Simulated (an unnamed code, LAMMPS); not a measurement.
# Molecular dynamics of Li+ PF6- in ethyl methyl carbonate at 330 K (188 atoms), part 3 of 3

Wanted: a short trajectory of Li+ PF6- in ethyl methyl carbonate at 330 K (188 atoms) with its pair distributions.

unnamed code; Kohn-Sham DFT, PBEsol, PAW (set soft_2), plane waves.

The cell: 48 C, 36 O, 96 H, 1 P, 6 F and 1 Li. The network of contacts between molecules at the start is that of the classical potential that made the cell. The functional has no dispersion term. The density was typed from a rule of thumb and may lie off the real one at this temperature. The Brillouin zone is sampled at Γ only, in a cell whose shortest periodic width is 13 Å.

So far. Step 4 (Dynamics at 330 K): Over the second half of 70 fs the temperature averages 338 K with swings of 15 K r.m.s. The conserved energy stays within 0.068 meV/atom, peak to peak. From first frame to last H has the largest mean square displacement, 0.45 Å² at the end; the farthest move is 1.93 Å. The run spans 0.07 ps, too short for its means to be equilibrium values.

## 6. Single point at the last frame

The last frame is solved again with fuller output, to read the electronic structure of a thermally displaced geometry.

File input.yaml:

```yaml
crystal:
  lattice:
    - [12.94736, 0.0, 0.0]
    - [0.0, 12.94736, 0.0]
    - [0.0, 0.0, 12.94736]
  atoms:
    - { symbol: C, position: [0.30493, 0.58011, 0.3886] }
    - { symbol: C, position: [0.32056, 0.48497, 0.45315] }
    - { symbol: O, position: [0.24961, 0.48657, 0.54269] }
    - { symbol: C, position: [0.24984, 0.40101, 0.60186] }
    - { symbol: O, position: [0.30854, 0.32895, 0.60312] }
    - { symbol: O, position: [0.17781, 0.41211, 0.67281] }
    - { symbol: C, position: [0.17719, 0.32771, 0.75224] }
    - { symbol: H, position: [0.3519, 0.56617, 0.32082] }
    - { symbol: H, position: [0.32983, 0.65003, 0.4291] }
    - { symbol: H, position: [0.22662, 0.59203, 0.35915] }
    - { symbol: H, position: [0.39827, 0.48341, 0.47516] }
    - { symbol: H, position: [0.3034, 0.42046, 0.40293] }
    - { symbol: H, position: [0.25045, 0.33018, 0.79719] }
    - { symbol: H, position: [0.10701, 0.3406, 0.79326] }
    - { symbol: H, position: [0.1704, 0.26068, 0.70269] }
    - { symbol: C, position: [0.8107, 0.60697, 0.76298] }
    - { symbol: C, position: [0.77471, 0.49743, 0.72075] }
    - { symbol: O, position: [0.81397, 0.41348, 0.785] }
    - { symbol: C, position: [0.75946, 0.39544, 0.87101] }
    - { symbol: O, position: [0.68867, 0.45007, 0.89976] }
    - { symbol: O, position: [0.80408, 0.31473, 0.91611] }
    - { symbol: C, position: [0.75269, 0.27526, 0.00814] }
    - { symbol: H, position: [0.77308, 0.6622, 0.7108] }
    - { symbol: H, position: [0.89288, 0.61463, 0.75537] }
    - { symbol: H, position: [0.78368, 0.61955, 0.8426] }
    - { symbol: H, position: [0.79895, 0.48572, 0.63719] }
    - { symbol: H, position: [0.69017, 0.49687, 0.72298] }
    - { symbol: H, position: [0.71615, 0.33299, 0.05565] }
    - { symbol: H, position: [0.69637, 0.22243, 0.97631] }
    - { symbol: H, position: [0.80706, 0.23794, 0.05969] }
    - { symbol: C, position: [0.65783, 0.93384, 0.70771] }
    - { symbol: C, position: [0.63407, 0.04469, 0.67579] }
    [... 150 atom lines left out ...]
    - { symbol: F, position: [0.54436, 0.35238, 0.44305] }
    - { symbol: F, position: [0.60457, 0.46679, 0.56341] }
    - { symbol: F, position: [0.67509, 0.31606, 0.55947] }
    - { symbol: F, position: [0.76937, 0.46315, 0.48243] }
    - { symbol: F, position: [0.70202, 0.32953, 0.37272] }
    - { symbol: Li, position: [0.44632, 0.26555, 0.55871] }
kpoints:
  mp_grid: { grid: [1, 1, 1] }
hamiltonian:
  xc: pbesol
scf:
  occupations: { method: gaussian, width: 0.05 }
output:
  forces: true
  stress: true
  populations: true
  dos:
    method: { smearing: { sigma: 0.15 } }
    de: 0.1
    projected: { site_lists: { C: [C], F: [F], H: [H], Li: [Li], O: [O] } }
  eigenvalues: true
  write_density: true
  write_potential: true
  volumetric_format: npy
  elf: true
```

Run with:

```console
> dft run input.yaml --threads 4 --pin off --max-ram 8192MiB --backend cpu --events-out ev --progress --plain --runs-dir out
```

Numbers of over 12 decimals in the logs are rounded to 6 here.

The log of the run:

```text
[...]
Crystal: 188 atoms, lattice volume = 2170.419 Å³
Basis set: ecut = 420 eV, 42499 PW (Γ), exchange–correlation on 180×180×180 points (8 copies of the dense FFT grid, shifted against one another)
Bands: 465, of which v1, the nominal top of the filled ones, is band 277 counted from 1 (276 counted from 0)
Symmetry: 1 space group operations
[...]
k-points: 1
[...]
SCF iter   1: F=—  HF=-39274.884828 eV  |F-HF|=—  |Δ(HF+E_count)|=         —  Δρ=7.68e-3  dr2=9.68e-1  ethr=1.77e-3  ⟨swp⟩=6.0  Hψ=2202  notcnv=0  defer=115
[...]
SCF iter  11: F=-39274.706024 eV  HF=-39274.706024 eV  |F-HF|=5.18e-9  |Δ(HF+E_count)|=   5.40e-8  Δρ=1.03e-6  dr2=2.30e-8  ethr=1.81e-11  ⟨swp⟩=25.0  Hψ=4316  notcnv=0
SCF 1 converged in 11 iterations: F = -39274.706024 eV  dr2 = 2.30e-8
[...]
WARN: The input density's exchange-correlation potential varies sharply where the density is thin. Do not read a vacuum level from v_tot or v_xc, or from such a field of the output density. On a cell that repeats whose density bears no net charge and no dipole along the vacuum's axis use v_es (v_loc + v_h of the components); [...]
SCF converged after 11 iterations
Free energy (F): -39274.706024 eV
[...]
Internal energy: -39274.706024 eV  (E = F + TS)
E sigma→0 (E₀):  -39274.706024 eV
Fermi energy:    0.660759 eV
[...]
--- Forces (eV/Å), atoms counted from 1 ---
  atom   1  C     -0.29863681     0.11132930     0.35636600
  atom   2  C     -2.34902879     0.76503056    -0.13872619
  atom   3  O      0.68165675    -0.75048439    -0.90128063
  atom   4  C     -0.51599410     1.71044332     0.98563854
  atom   5  O      1.61590854    -1.11897430    -1.14796892
  atom   6  O     -0.64150659    -0.08610167     1.09023498
  atom   7  C      0.90146881     0.94855143    -2.35090082
  atom   8  H      0.56108999     0.24706289    -0.50448824
  atom   9  H      0.09431451     0.13550485    -0.05268268
  atom  10  H     -0.32160370    -0.12760438     0.19699581
  atom  11  H      1.81487509    -0.34853122     0.98134177
  atom  12  H     -0.18928523    -0.89796026     0.03738557
  atom  13  H     -0.58215266    -0.06155156    -0.21292619
  atom  14  H     -0.67727401     0.18877391     0.71157679
[...]
atom 187  F      0.03321411     1.26194167     0.99981594
  atom 188  Li    -0.24145130     0.15588834    -0.44604611
  max |Σ_I F_I| component: 5.54e-5 eV/Å
--- Stress (GPa, compression-positive) ---
        0.043905      -0.012633      -0.153254
       -0.012633      -0.458580       0.217207
       -0.153254       0.217207      -1.291817
  P = ⅓ Tr σ = -0.5688 GPa (-5.688 kbar)
--- Band table (eV) ---
[...]
--- Löwdin populations: 188 sites ---
  site symbol       q [e]
     0      C      4.4686
     1      C      4.0746
     2      O      6.2682
[...]
187     Li      2.2237
  spilling = 0.012885 (of n_electrons = 554.000000)
```

Run time: 42 s. Hardware: 4 threads of Arm Neoverse V2, shared host; peak memory 3.1 GiB; 2.7 min of CPU time.

The program notes that the exchange-correlation potential is rough where the density is thin.

Numbers from this run:

- free energy: -39274.7060 eV
- free energy per atom: -208.9080 eV/atom
- SCF cycles: 11
- pressure: -0.5688 GPa
- r.m.s. force component: 0.8648 eV/Å
- longest force: 3.72 eV/Å
- Fermi energy: 0.6608 eV
- gap (highest filled to lowest empty level): 4.923 eV
- spilling of the projection: 0.01289

Neighbours are counted within 1.34 Å (H-C), 1.85 Å (C-C), 1.73 Å (C-O), 2.58 Å (O-Li), 2.46 Å (F-Li), 2.00 Å (F-P), the cutoffs taken from the dynamics.

Length of the force by element and coordination:

```tsv
element	coordination	atoms	mean length of the force (eV/Å)	spread	least	most
C	all	48	1.87	0.797	0.383	3.72
C	3	12	2.39	0.888	0.676	3.72
C	4	36	1.69	0.679	0.383	3.56
F	all	6	1.56	0.454	0.695	2.04
F	1	5	1.73	0.261	1.29	2.04
F	2	1	0.695	0	0.695	0.695
H	all	96	0.879	0.446	0.103	2.09
Li	all	1	0.531	0	0.531	0.531
O	all	36	1.62	0.703	0.436	3.18
O	1	9	1.70	0.928	0.456	3.18
O	2	27	1.60	0.608	0.436	2.89
P	all	1	1.44	0	1.44	1.44
```

Löwdin charges by element and coordination (they lack the spilled electrons, 0.038 e an atom on average):

```tsv
element	coordination	atoms	mean charge (e)	spread	least	most
C	all	48	-0.0182	0.440	-0.496	0.723
C	3	12	0.701	0.0092	0.691	0.723
C	4	36	-0.258	0.167	-0.496	-0.0452
F	all	6	-0.461	0.0162	-0.483	-0.431
F	1	5	-0.460	0.0177	-0.483	-0.431
F	2	1	-0.463	0	-0.463	-0.463
H	all	96	0.202	0.016	0.155	0.238
Li	all	1	0.776	0	0.776	0.776
O	all	36	-0.326	0.0819	-0.521	-0.227
O	1	9	-0.419	0.0237	-0.468	-0.383
O	2	27	-0.294	0.07	-0.521	-0.227
P	all	1	2.35	0	2.35	2.35
```

States in the cell by windows of 1 eV, zero at the Fermi level; the larger projections on atomic orbitals stand beside the total:

```tsv
from (eV)	to (eV)	total	C p	O p	H s	F p	C s
-18	-17	0.0	0.0	0.0	0.0	0.0	0.0
-17	-16	0.1	0.0	0.0	0.0	0.0	0.1
-16	-15	21.6	1.7	4.3	4.2	0.0	10.9
-15	-14	10.4	0.9	2.3	2.3	0.0	4.5
-14	-13	15.8	1.3	3.0	3.9	0.0	6.9
-13	-12	7.5	1.0	1.3	1.2	1.1	1.7
-12	-11	18.5	3.1	3.3	4.9	0.1	6.3
-11	-10	15.7	4.5	3.5	3.2	0.0	2.5
-10	-9	38.9	12.0	12.9	4.3	3.2	2.3
-9	-8	36.3	11.9	16.2	2.7	1.4	0.5
-8	-7	43.7	16.5	13.5	6.6	3.4	0.5
-7	-6	61.4	26.0	16.5	9.9	6.3	0.3
-6	-5	53.9	22.8	10.4	10.5	8.3	0.2
-5	-4	66.7	22.1	20.2	14.6	6.9	0.2
-4	-3	51.3	6.0	36.4	5.5	2.6	0.1
-3	-2	26.2	2.3	21.5	2.0	0.0	0.1
-2	2	0.0	0.0	0.0	0.0	0.0	0.0
2	3	4.5	1.2	0.9	0.9	0.0	0.6
3	4	37.8	13.0	8.0	5.5	0.4	2.8
4	5	37.0	8.8	2.5	8.2	0.2	3.7
```

Between -26 and -18 eV lie 82 more states.

Not all projections were asked for or kept, so they needn't add up to the total.

The levels nearest the highest filled one (over half full), pooled over k-points and spins:

```tsv
level less the highest filled one (eV)	occupation
-0.256	2
-0.216	2
-0.199	2
-0.166	2
-0.131	2
0	2
4.92	0
5.30	0
5.62	0
5.64	0
5.82	0
5.87	0
```

Electrostatic potential energy in the ac plane at fractional y = 0.329, with atoms of O and C and H and F within 0.2 Å of it. With pseudopotentials it is smooth inside the atoms' cores, unlike the true potential.

Ten even steps from '0' (-39 eV) to '9' (5 eV), each cell a mean:
```
999999999999999998789999997756899999
999998899999999987468999998400299999
999999999999998751148999998511499999
999989998899986320028999998878999999
998426553179998875578999999999999999
999640004589999999999999999999999999
999983126999999999999999999999999999
999998888999999999999999999999999999
999999998732489999999999999999999999
999999998500179888999995349999999999
999999999854799888999971007999999999
999999999999999889999985359999999999
999999999999999999622777789999999999
569999999999999999400687657999999988
579999999999999999988997101799834423
699999999999999999999998302899854100
799999999999999999999999989999998644
899999999999999888689999999999999986
999999999999986336789999999999999999
999999999999985116899999999999999999
999999999999998778999999999999999999
999999999999999999999999977999999999
999999999999999999999999822789999999
999999999999999999999999976578999999
```
Columns run along a (12.9 Å; values clipped at the 3rd and 97th percentile), rows up along c (12.9 Å). Atoms in or near the plane, at fractional coordinates: O at (0.31, 0.60), C at (0.18, 0.75), H at (0.25, 0.80), H at (0.11, 0.79), O at (0.80, 0.92), H at (0.72, 0.06), C at (0.49, 0.86), C at (0.95, 0.35), H at (0.88, 0.37), F at (0.68, 0.56), F at (0.70, 0.37).

Valence density in the ac plane at fractional y = 0.329, with atoms of O and C and H and F within 0.2 Å of it. It is the smooth field of the valence electrons, not physical close to the nuclei.

Ten steps, logarithmic in the rise over the least value, from '0' (0.00 × 1e0 e/Å³) to '9' (9.42 × 1e0 e/Å³), each cell a mean:
```
000011110000000012321000123455420000
000012210000000134542100013688741000
000001110000012456653100013678631000
000122222210014566653210012344210000
002455555531012344443210001122110000
002456666421000111111000000112110000
000235554210000000000000000011100000
000013432233210000000000000000000000
000001223477641000000012221000000000
000000123689852000000136864100000000
000000012456531000000258985200000000
000000000112110001233235763100000000
110000000000000012587533332100000011
431000000000000013688533554210112234
542000000000000001354325898521255556
431000000001100000011114798421245666
421000000001111011110001343100023456
310000000001122333321000000000001234
100000000000134555431000000000000011
000000000000135654310000000000000000
000000000000123443100000000000000000
000000000000001221000000133210000000
000000000000000000000001356431000000
000000000000000000000001245542100000
```
Columns run along a (12.9 Å), rows up along c (12.9 Å). Atoms in or near the plane, at fractional coordinates: O at (0.31, 0.60), C at (0.18, 0.75), H at (0.25, 0.80), H at (0.11, 0.79), O at (0.80, 0.92), H at (0.72, 0.06), C at (0.49, 0.86), C at (0.95, 0.35), H at (0.88, 0.37), F at (0.68, 0.56), F at (0.70, 0.37).

Mean Löwdin charges: C -0.02, F -0.46, H +0.20, Li +0.78, O -0.33, P +2.35 e (they miss 1.3 % of the electrons, so they add up to more than the cell's charge).

A closer look about C139, which bears the longest force: 11 atoms, nearest first, numbered in the order of the input, with positions taken from that point.

```tsv
atom	x	y	z	distance (Å)	bonds	Löwdin charge (e)	Fx	Fy	Fz (eV/Å)
C139	0.00	0.00	0.00	0.00	3	0.70	-1.54	-1.58	-3.00
O140	0.22	0.84	0.79	1.18	1	-0.40	1.54	1.28	2.47
O141	-0.81	0.22	-1.03	1.33	2	-0.28	-1.45	-0.32	-2.02
O138	0.39	-1.28	-0.21	1.35	2	-0.28	0.74	0.40	1.56
C137	1.41	-1.81	0.72	2.40	4	-0.07	-0.76	-0.03	0.57
C142	-1.20	1.56	-1.38	2.41	4	-0.23	0.94	0.04	0.85
H146	2.15	-1.01	0.85	2.52	1	0.18	0.25	0.00	0.08
H58	1.58	-0.24	-2.01	2.56	1	0.19	0.78	-0.35	-0.29
H148	-0.21	2.09	-1.51	2.59	1	0.19	-1.07	0.23	-0.23
H150	-1.75	1.98	-0.53	2.69	1	0.19	0.16	0.39	0.17
H147	0.92	-2.00	1.72	2.80	1	0.20	0.39	0.10	-0.91
```

The column of bonds counts only the pairs H-C within 1.34 Å, C-C within 1.85 Å, C-O within 1.73 Å, O-Li within 2.58 Å, F-Li within 2.46 Å, F-P within 2.00 Å; other neighbours, such as metal atoms beside each other in a compound, aren't counted, and periodic images can show an atom twice.

## 7. Results

| Property | Result |
| --- | --- |
| mean temperature, second half | 337.9 K |
| temperature swing, second half | 14.56 K |
| slope of the conserved energy against time, by least squares | 0.0142 meV/atom/ps |
| free energy per atom | -208.9080 eV/atom |
| pressure | -0.5688 GPa |
| r.m.s. force component | 0.8648 eV/Å |
| gap (highest filled to lowest empty level) | 4.923 eV |
| wall time of the 3 DFT runs | 31 min |

In words: Over the second half of 70 fs the temperature averages 338 K with swings of 15 K r.m.s. The conserved energy stays within 0.068 meV/atom, peak to peak. The run spans 0.07 ps, too short for its means to be equilibrium values. With the cutoffs above, 75 % of C atoms have 4, 83 % of F atoms have 1, all H atoms have 1 and all Li atoms have 4 bonded neighbours. The highest filled and lowest empty levels differ by 4.92 eV (at Γ alone); a semilocal functional tends to put such gaps too low. In a disordered cell it changes from sample to sample and from frame to frame.

Caveats: The network of contacts between molecules at the start is that of the classical potential that made the cell; DFT moved the atoms only locally, and no bond changed. The pressure of a single frame lacks the kinetic term, about 0.40 GPa here.

[Logs are printed without paths, hosts, clocks, repeated set-up lines and the standing remarks that a program may print on its own settings, such as how far it seeks lower states.]

[Hosts, paths, dates, database ids (printed as entryN), source tags and the programs' standing remarks are cut or masked in the printed files.]
